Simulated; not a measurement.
**One crystal, many levels of theory: SnSO (1T monolayer (Janus))**

What gap does each level of theory give for SnSO (1T monolayer (Janus)), and in what time?

Program: an electronic-structure code. Level of theory: density functionals, hybrids and G0W0, plane waves, PAW. Results are calculated unless marked as measured.

**1. Set-up**

The cell holds 3 atoms: 1 Sn, 1 O and 1 S. Its edges and angles: a = 3.463 Å, b = 3.463 Å, c = 28.200 Å, α = 90.0°, β = 90.0°, γ = 120.0°. Vacuum lies along c.

The structure was relaxed with PBE. The runs that relaxed it are not among those shown. The Coulomb interaction is cut off across the vacuum.

The logs state that the PAW files were generated under PBE.

**2. PBE on the 6×6×1 mesh**

Levels along a band path and on the mesh show where this functional puts the band edges.

This step: DFT, PBE, plane waves, PAW; PAW set soft_1.

The input, input.yaml:

```yaml
crystal:
  lattice:
    - [3.4627542036, 0.0, 0.0]
    - [-1.7313771018, 2.9988331074, 0.0]
    - [0.0, 0.0, 28.2]
  atoms:
    - { symbol: Sn, position: [0.0, 0.0, 0.5105366103] }
    - { symbol: O, position: [0.3333333333, 0.6666666667, 0.5439475184] }
    - { symbol: S, position: [0.6666666667, 0.3333333333, 0.4560524816] }
  periodic: [true, true, false]
kpoints:
  mp_grid: { grid: [6, 6, 1] }
  band_path:
    path:
      - [0, 0, 0]
      - [0.5, 0, 0]
      - [0.3333333333333, 0.3333333333333, 0]
      - [0, 0, 0]
    npoints: 10
hamiltonian:
  xc: pbe
  pseudopotentials: { kind: paw, paw: { folder: soft_1 } }
scf:
  occupations: { method: fermi_dirac, width: 0.02 }
  n_extra_bands: 5
output:
  eigenvalues: true
  write_density: true
  write_potential: true
  elf: true
  volumetric_format: npy
```

On the command line:

```sh
$ dft run input.yaml --threads 4 --pin off --max-ram 17510MiB --backend cpu --events-out ev --progress --plain --runs-dir out
```

Numbers of over 12 decimals in the logs are rounded to 6 here.

The program printed:

```text
scf.n_extra_bands = 5 over 13 filled bands (N_el = 26.0): the run solves 18 bands
Engine: dft, aarch64-unknown-linux-gnu
Pseudopotentials: kind: paw
Pseudopotential: Sn, paw, valence charge 14, recommended cutoff 420 eV (normal), soft_1/Sn.paw
Pseudopotential: O, paw, valence charge 6, recommended cutoff 420 eV (normal), soft_1/O.paw
Pseudopotential: S, paw, valence charge 6, recommended cutoff 420 eV (normal), soft_1/S.paw
Functional definition: PBE
  parameter kappa = 0.804
  parameter beta = 0.066725
  exchange = pbe_x(kappa = kappa, mu = beta*pi^2/3)
  correlation = pbe_c(beta = beta)
Crystal: 3 atoms, lattice volume = 292.835 Å³
Basis set: ecut = 420 eV, 5741 PW (Γ)
Bands: 18, of which v1, the nominal top of the filled ones, is band 13 counted from 1 (12 counted from 0)
Symmetry: 6 space group operations
Space group: P3m1 (ITA 156), of the structure as read, at distance tolerance 6.6e-5 Å
k-points: 7 of 36 (time reversal used)
Non-local potential: Sn, projectors of the file, l = 0: 2, l = 1: 2, l = 2: 2, l = 3: 1
Non-local potential: O, projectors of the file, l = 0: 2, l = 1: 2, l = 2: 1
Non-local potential: S, projectors of the file, l = 0: 2, l = 1: 2, l = 2: 1
PAW form: soft (Blöchl's): semilocal exchange-correlation on the pseudo side does not see the compensation charge
PAW one-centre angular grid: Sn, 590 points (default); XC on 64 Gauss nodes
PAW one-centre angular grid: O, 110 points (default); XC on 64 Gauss nodes
PAW one-centre angular grid: S, 110 points (default); XC on 64 Gauss nodes
Initial density: superposition of atomic densities (neutral atoms: chi_scale 0, normalization atom)
Initial wavefunctions: pseudopotential atomic-orbital guess
Functional: x = pbe(κ = 0.804, μ = 0.219515), c = pbe(β = 0.066725)
SCF iter   1: F=—  HF=-7495.523143 eV  |F-HF|=—  |Δ(HF+E_count)|=         —  Δρ=4.68e-2  dr2=7.49e0  ethr=3.10e-3  ⟨swp⟩=16.6  Hψ=1319  notcnv=0
preconditioner: auto → none  [insulator: Δε(μ)=1.372 eV  Ē_g=17.630 eV  σ=0.020 eV  W_gap=1.00  n_scr=16 (ndim 8)  ℏωp=11.1 eV  f_vac=0.778  D(μ)=0.00/eV (n_scr^D=0)  ε∞_Penn≈1.4]
SCF iter   2: F=—  HF=-7495.299414 eV  |F-HF|=—  |Δ(HF+E_count)|=   2.24e-1  Δρ=5.69e-2  dr2=1.23e1  ethr=3.10e-3  ⟨swp⟩=5.6  Hψ=467  notcnv=0  defer=7
SCF iter   3: F=—  HF=-7493.948855 eV  |F-HF|=—  |Δ(HF+E_count)|=    1.35e0  Δρ=1.40e-2  dr2=2.93e0  ethr=3.10e-3  ⟨swp⟩=5.9  Hψ=443  notcnv=0  defer=6
SCF iter   4: F=—  HF=-7493.600596 eV  |F-HF|=—  |Δ(HF+E_count)|=   3.48e-1  Δρ=8.12e-3  dr2=1.91e-1  ethr=3.10e-3  ⟨swp⟩=3.7  Hψ=220  notcnv=0  defer=6
SCF iter   5: F=—  HF=-7493.587462 eV  |F-HF|=—  |Δ(HF+E_count)|=   1.31e-2  Δρ=3.20e-3  dr2=3.90e-2  ethr=7.35e-4  ⟨swp⟩=4.6  Hψ=350  notcnv=0  defer=6
SCF iter   6: F=—  HF=-7493.581998 eV  |F-HF|=—  |Δ(HF+E_count)|=   5.46e-3  Δρ=1.10e-3  dr2=5.68e-3  ethr=1.50e-4  ⟨swp⟩=4.1  Hψ=275  notcnv=0  defer=6
SCF iter   7: F=—  HF=-7493.581289 eV  |F-HF|=—  |Δ(HF+E_count)|=   7.08e-4  Δρ=2.02e-4  dr2=1.65e-4  ethr=2.19e-5  ⟨swp⟩=3.9  Hψ=260  notcnv=0  defer=6
SCF iter   8: F=—  HF=-7493.581328 eV  |F-HF|=—  |Δ(HF+E_count)|=   3.84e-5  Δρ=4.59e-5  dr2=7.78e-6  ethr=6.35e-7  ⟨swp⟩=3.4  Hψ=267  notcnv=0  defer=6
SCF iter   9: F=—  HF=-7493.581379 eV  |F-HF|=—  |Δ(HF+E_count)|=   5.16e-5  Δρ=1.43e-5  dr2=1.41e-6  ethr=2.99e-8  ⟨swp⟩=3.1  Hψ=266  notcnv=0  defer=6
SCF iter  10: F=—  HF=-7493.581379 eV  |F-HF|=—  |Δ(HF+E_count)|=   1.95e-7  Δρ=4.31e-6  dr2=1.82e-7  ethr=5.42e-9  ⟨swp⟩=2.6  Hψ=217  notcnv=0  defer=6
SCF iter  11: F=-7493.581379 eV  HF=-7493.581379 eV  |F-HF|=2.97e-9  |Δ(HF+E_count)|=   3.41e-8  Δρ=1.23e-6  dr2=3.61e-9  ethr=3.85e-10  ⟨swp⟩=15.3  Hψ=594  notcnv=0
SCF 1 converged in 11 iterations: F = -7493.581379 eV  dr2 = 3.61e-9
[...]
NSCF: frozen V_eff on 31 k-points
WARN: The output density's exchange-correlation potential varies sharply where the density is thin. Do not read a vacuum level from v_tot or v_xc, or from such a field of the output density. On a cell that repeats whose density bears no net charge and no dipole along the vacuum's axis use v_es (v_loc + v_h of the components); under efield.dipole_correction with no amplitude use v_es + v_field, which holds any externa [...]
SCF converged after 11 iterations
Free energy (F): -7493.581379 eV
Harris-Foulkes:  -7493.581379 eV  (|F-HF|=2.97e-9)
Internal energy: -7493.581379 eV  (E = F + TS)
E sigma→0 (E₀):  -7493.581379 eV
Fermi energy:    -5.942325 eV
--- Per-component energies (eV) ---
  E_band       = -474.321706
  E_kinetic    = 441.253049
  E_local      = -36289.032871  (includes V_loc(G=0)·N_el)
  E_nonlocal   = 231.877568
  E_hartree    = 17887.031126
  E_xc         = -284.884034
  E_vxc        = -252.578436  (∫ρ·V_xc dr)
  E_paw        = -5143.145916  (= ΣΔE_a)
  E_vpaw       = -379.905021  (= ΣTr[D̂ρ^β])
  E_aug_tail   = 0.001015  (compensation charges beyond the density's cutoff)
  E_ewald      = 15663.318683
  E_smearing   = -0.000000  (= −TS)
  E_closure    = 0.000000  (closes the sum)
  Σ components = -7493.581379   (vs F -7493.581379, Δ=0.00e0)
--- Band table (eV; the first three rows and the last of 7) ---
  k-point 0: bands = [... 9 lower, -9.0106, -7.9746, -6.3767, -6.3767, -5.5218, -1.7730 (-1.7730°), -0.4259 (-0.4306°), -0.2252, ... 1 higher]
  k-point 1: bands = [... 9 lower, -9.2872, -7.8901, -7.6725, -6.5983, -4.6407, -1.5036 (-1.5035°), -0.1905 (-0.1917°), 0.2080, ... 1 higher]
  k-point 2: bands = [... 9 lower, -9.8118, -8.8375, -7.6090, -6.9280, -4.1490, -1.8036, 0.1937 (0.1937°), 1.2478, ... 1 higher]
  k-point 6: bands = [... 9 lower, -10.3908, -10.0076, -7.8067, -7.3797, -3.4369, -0.3365, 0.5569, 0.7769, ... 1 higher]
  ° read free of the cell's end (the report's vacuum.weakly_bound_levels)
```

Elapsed: 4.2 s, on 4 threads of Arm Neoverse V1, shared host; peak memory 0.48 GiB; 15 s of CPU time.

Numbers from this step:

```yaml
filled_bands: 13
gap: 0.8549 eV
valence_top_at: Γ
conduction_bottom_at: Γ
least_direct_gap: 0.8549 eV
cell_height: 28.20 Å
thickness_between_outer_atoms: 2.479 Å
ionisation_potential_top_face: 6.432 eV
electron_affinity_top_face: 5.577 eV
```

Over mesh and path the gap is 0.855 eV, direct, at k = Γ. The program's warnings for this run: xc potential rough in thin density.

**3. PBE+SOC on the 9×9×1 mesh**

This run has two-component orbitals with spin-orbit coupling.

This step: DFT, PBE with spin-orbit coupling, plane waves, PAW; PAW set soft_1.

input.yaml, as its differences from that of step 2:

```diff
@@ -11,3 +11,3 @@
 kpoints:
-  mp_grid: { grid: [6, 6, 1] }
+  mp_grid: { grid: [9, 9, 1] }
   band_path:
@@ -21,11 +21,10 @@
   xc: pbe
-  pseudopotentials: { kind: paw, paw: { folder: soft_1 } }
+  pseudopotentials: { kind: paw_fr, paw: { folder: soft_1 } }
 scf:
   occupations: { method: fermi_dirac, width: 0.02 }
-  n_extra_bands: 5
+  n_extra_bands: 10
+magnetization:
+  noncollinear: true
+  spin_orbit: true
 output:
   eigenvalues: true
-  write_density: true
-  write_potential: true
-  elf: true
-  volumetric_format: npy
```

The program printed:

```text
[...]
non-collinear run that drives no moment, with spin-orbit: no starting moment large enough to seed its density (crystal.atoms[].spin), no starting occupations that ask for one, no magnetisation constraint and no magnetic field, so the semilocal B_xc is pinned to zero
Crystal: 3 atoms, lattice volume = 292.835 Å³
Basis set: ecut = 420 eV, 5741 PW (Γ)
Bands: 36, of which v1, the nominal top of the filled ones, is band 26 counted from 1 (25 counted from 0)
Symmetry: 6 space group operations + 6 with time reversal
[...]
k-points: 12 of 81 (time reversal used)
Projection manifold: j_resolved (fully-relativistic pseudo-atomic orbitals)
[...]
SCF iter   1: F=—  HF=-7497.660064 eV  |F-HF|=—  |Δ(HF+E_count)|=         —  Δρ=4.67e-2  dr2=7.48e0  dr2_m=0.00e0 (ungated)  ethr=3.10e-3  |M|=0.00e0 ∫|m|=0.00e0 μB  |m|>n=0.0e0 m-floor=0.0e0 τ_xc=0.0e0  β_m=0.30  ⟨swp⟩=17.6  Hψ=4264  notcnv=0
[...]
Absolute magnetization: 0.0000 μB (∫|m|)
  site 0: m = (+0.0000, +0.0000, +0.0000) μB, |m| = 0.0000 μB  (R = 0.91 Å)
  site 1: m = (+0.0000, +0.0000, +0.0000) μB, |m| = 0.0000 μB  (R = 0.91 Å)
  site 2: m = (+0.0000, +0.0000, +0.0000) μB, |m| = 0.0000 μB  (R = 1.04 Å)
Free energy (F): -7495.724900 eV
[...]
Internal energy: -7495.724900 eV  (E = F + TS)
E sigma→0 (E₀):  -7495.724900 eV
Fermi energy:    -5.932117 eV
[...]
--- Band table (eV; the first three rows and the last of 12) ---
  k-point 0: bands = [... 22 lower, -6.4333, -6.4333, -6.3424, -6.3424, -5.5221, -5.5221, -1.8054 (-1.8054°), -1.8054 (-1.8054°), ... 6 higher]
  k-point 1: bands = [... 22 lower, -7.1583, -7.1293, -6.4957, -6.4937, -5.0795, -5.0307, -1.5086 (-1.5086°), -1.3358 (-1.3358°), ... 6 higher]
  k-point 2: bands = [... 22 lower, -7.7085, -7.7041, -6.7274, -6.7249, -4.2887, -4.2641, -1.9047, -1.6788, ... 6 higher]
  k-point 11: bands = [... 22 lower, -7.8211, -7.7999, -7.3847, -7.3839, -3.4403, -3.4327, -0.5211, -0.2163, ... 6 higher]
  ° read free of the cell's end (the report's vacuum.weakly_bound_levels)
[key lines of the parts left out:]
SCF converged after 10 iterations
Magnetization: |M| = 0.0000 μB,  M = (+0.0000, +0.0000, +0.0000) μB
```

The job ended after 26 s (4 threads; peak memory 1.1 GiB).

This step gave:

```
filled bands                    : 26
gap                             : 0.8204 eV
valence top at                  : Γ
conduction bottom at            : Γ
least direct gap                : 0.8204 eV
cell height                     : 28.20 Å
thickness between outer atoms   : 2.479 Å
ionisation potential (top face) : 6.400 eV
electron affinity (top face)    : 5.579 eV
```

Over mesh and path the gap is 0.820 eV, direct, at k = Γ. PBE+SOC against PBE: 0.820 − 0.855 = −0.035 eV. The runs also differ in mesh (6×6×1 and 9×9×1), so how much of this comes from spin-orbit coupling alone is not known.

**4. HSE06 on the 6×6×1 mesh**

HSE06 mixes in a quarter of exact exchange at short range.

This step: DFT, HSE06, plane waves, PAW; PAW set soft_1.

input.yaml, the sections that differ from step 3:

```yaml
kpoints:
  mp_grid: { grid: [6, 6, 1] }
  band_path:
    path: [[0.0, 0.0, 0.0], [0.5, 0.0, 0.0], [0.3333333333, 0.3333333333, 0.0]]
    npoints: 1
hamiltonian:
  xc: hse06
  pseudopotentials: { kind: paw, paw: { folder: soft_1 } }
scf:
  occupations: { method: fixed }
  n_extra_bands: 5
  convergence: { dr2_threshold: 1.0e-10 }
# crystal, output: as in step 3
# magnetization: removed
```

The program printed:

```text
[...]
davidson cushion auto → on  (no smearing: the cushion is to keep the highest requested band from converging to the state above it; pin scf.eigensolver.cushion to override)
Crystal: 3 atoms, lattice volume = 292.835 Å³
Basis set: ecut = 420 eV, 5741 PW (Γ)
Bands: 18, of which v1, the nominal top of the filled ones, is band 13 counted from 1 (12 counted from 0)
Symmetry: 6 space group operations
[...]
k-points: 7 of 36 (time reversal used)
[...]
k-point 0: bands = [... 9 lower, -10.0521, -9.0734, -7.0147, -7.0147, -5.2809, -1.3648, -0.2793, -0.1254, ... 1 higher]
  k-point 1: bands = [... 9 lower, -10.3466, -8.8333, -8.5277, -7.2590, -4.3246, -1.0607, 0.0202, 0.3448, ... 1 higher]
  k-point 2: bands = [... 9 lower, -10.9053, -9.8814, -8.5611, -7.6321, -3.7653, -1.3759, 0.6499, 1.4859, ... 1 higher]
  k-point 6: bands = [... 9 lower, -11.5971, -11.0398, -8.8679, -8.1303, -2.9434, 0.1784, 1.2069, 1.4239, ... 1 higher]
  the weakly bound empty levels are not read free of the cell's end (exact_exchange)
[key lines of the parts left out:]
Free energy (F): -7497.882179 eV
Fermi energy:    -7.014749 eV
```

Run time: 58 s. Hardware: 4 threads; peak memory 3.6 GiB; 3.5 min of CPU time.

This step gave:

- gap: 1.734 eV
- valence top at: Γ
- conduction bottom at: Γ
- least direct gap: 1.734 eV
- ionisation potential (top face): 7.043 eV
- electron affinity (top face): 5.309 eV
- exact-exchange fraction: 0.25

Over mesh and listed points the gap is 1.734 eV, direct, at k = Γ. HSE06 against PBE: 1.734 − 0.855 = +0.879 eV, with the same mesh, files and cutoff, and both edges at the same k points.

**5. PBE0 on the 6×6×1 mesh**

PBE0 mixes in a quarter of exact exchange at all distances.

This step: DFT, PBE0, plane waves, PAW; PAW set soft_1.

input.yaml, as its differences from that of step 4:

```diff
@@ -16,3 +16,3 @@
 hamiltonian:
-  xc: hse06
+  xc: pbe0
   pseudopotentials: { kind: paw, paw: { folder: soft_1 } }
@@ -21,4 +21,7 @@
   n_extra_bands: 5
-  convergence: { dr2_threshold: 1.0e-10 }
 output:
   eigenvalues: true
+  write_density: true
+  write_potential: true
+  elf: true
+  volumetric_format: npy
```

The program printed:

```text
[...]
Crystal: 3 atoms, lattice volume = 292.835 Å³
Basis set: ecut = 420 eV, 5741 PW (Γ)
Bands: 18, of which v1, the nominal top of the filled ones, is band 13 counted from 1 (12 counted from 0)
Symmetry: 6 space group operations
[...]
k-points: 7 of 36 (time reversal used)
[...]
k-point 0: bands = [... 9 lower, -10.4413, -9.4791, -7.3862, -7.3862, -4.9538, -1.0249, -0.0937, 0.0207, ... 1 higher]
  k-point 1: bands = [... 9 lower, -10.7406, -9.2333, -8.9197, -7.6330, -3.9779, -0.7083, 0.2431, 0.5037, ... 1 higher]
  k-point 2: bands = [... 9 lower, -11.3051, -10.2909, -8.9575, -8.0111, -3.4080, -1.0231, 0.9956, 1.7146, ... 1 higher]
  k-point 6: bands = [... 9 lower, -12.0190, -11.4540, -9.2727, -8.5183, -2.5674, 0.5467, 1.5815, 1.8003, ... 1 higher]
  the weakly bound empty levels are not read free of the cell's end (exact_exchange)
[key lines of the parts left out:]
Free energy (F): -7497.419277 eV
Fermi energy:    -7.386201 eV
```

Wall time 56 s (4 threads); peak memory 3.6 GiB; 3.5 min of CPU time.

Numbers from this step:

| Property | Result |
| --- | --- |
| gap | 2.432 eV |
| valence top at | Γ |
| conduction bottom at | Γ |
| least direct gap | 2.432 eV |
| ionisation potential (top face) | 7.416 eV |
| electron affinity (top face) | 4.984 eV |
| exact-exchange fraction | 0.25 |

Over mesh and listed points the gap is 2.432 eV, direct, at k = Γ. PBE0 against HSE06: 2.432 − 1.734 = +0.698 eV, with the same mesh, files and cutoff, and both edges at the same k points. The program's warnings for this run: xc potential rough in thin density.

**6. G0W0@PBE, 6×6×1 mesh, 567 empty bands, screening to 90 eV, PAW set soft_1 files**

G0W0 replaces the xc potential by a self-energy built once from the orbitals of the start. Levels are corrected in the window of bands that the input names, at points of the mesh.

This step: G0W0 on PBE, plane waves, PAW; PAW set soft_1.

The input, input.yaml:

```yaml
crystal:
  lattice:
    - [3.4627542036, 0.0, 0.0]
    - [-1.7313771018, 2.9988331074, 0.0]
    - [0.0, 0.0, 28.2]
  atoms:
    - { symbol: Sn, position: [0.0, 0.0, 0.5105366103] }
    - { symbol: O, position: [0.3333333333, 0.6666666667, 0.5439475184] }
    - { symbol: S, position: [0.6666666667, 0.3333333333, 0.4560524816] }
  periodic: [true, true, false]
kpoints:
  mp_grid: { grid: [6, 6, 1] }
hamiltonian:
  xc: pbe
  pseudopotentials: { kind: paw, paw: { folder: soft_1 } }
scf:
  occupations: { method: fixed }
  convergence: { dr2_threshold: 1.0e-10 }
gw:
  n_empty_bands: 567
  ecut_chi: 90.0
  qp_bands: [v2, c2]
  qp_kpoints: band_edges
  screening: { model: contour_deformation }
```

The program printed:

```text
[...]
Crystal: 3 atoms, lattice volume = 292.835 Å³
Basis set: ecut = 420 eV, 5741 PW (Γ)
Bands: 17, of which v1, the nominal top of the filled ones, is band 13 counted from 1 (12 counted from 0)
Symmetry: 6 space group operations
[...]
k-points: 7 of 36 (time reversal used)
[...]
2    12     -7.6090   -22.0945     3.7850   -17.6713  0.6832    -8.3159    -8.2472  root ?
[...]
6    12     -7.8067   -22.7927     4.2488   -17.9133  0.6728    -8.5049    -8.4373  root ?
     6    13     -7.3797   -19.9936     2.5956   -16.7550  0.6965    -8.0940    -8.0227  root ?
     6    14     -3.4369   -13.2659    -3.4326   -17.9420  0.7155    -2.3074    -2.1934  root ?
     6    15     -0.3364    -8.6525    -3.8360   -13.5906  0.7528     0.5553     0.7657  root ?
[key lines of the parts left out:]
SCF converged after 14 iterations
Free energy (F): -7493.581379 eV
Fermi energy:    -6.376686 eV
```

Run time: 6.6 min. Hardware: 4 threads; peak memory 5.7 GiB.

Numbers from this step:

```yaml
bands_summed: 580
plane_waves_in_the_screening_matrix: 589
g0w0_gap_over_the_corrected_points: 2.422 eV
k_of_the_valence_top: 0, 0, 0
k_of_the_conduction_bottom: 0, 0, 0
starting_gap_on_the_mesh: 0.8549 eV
z_at_the_valence_top: 0.7139
z_at_the_conduction_bottom: 0.7532
least_direct_g0w0_gap_over_the_corrected_points: 2.422 eV
```

Over 5 of 7 irreducible mesh points the G0W0 gap is 2.422 eV, direct, at k = Γ. The PBE gap of this run on the mesh is 0.855 eV. The two states that bound the G0W0 gap lie that far apart at the start, so the correction of the gap is 2.422 − 0.855 = +1.567 eV. The program marks 19 of the 20 corrected levels as in doubt (energies apart, Σc rises), among them the valence top.

(Continued in part 2 of 2.)

[Paths, hosts, dates, memory and timing lines, banners, echoed tables and standing remarks are left out of the program output.]

[Logs are printed without paths, hosts, clocks, repeated set-up lines and the standing remarks that a program may print on its own settings, such as how far it seeks lower states.]

[Runs of the session that timed out or met a known fault of the program may be left out.]

[Cells called generated may have been cut or substituted from an entry of the Crystallography Open Database or the Materials Project.]

[Hosts, paths, dates, database ids (printed as entryN), source tags and the programs' standing remarks are cut or masked in the printed files.]
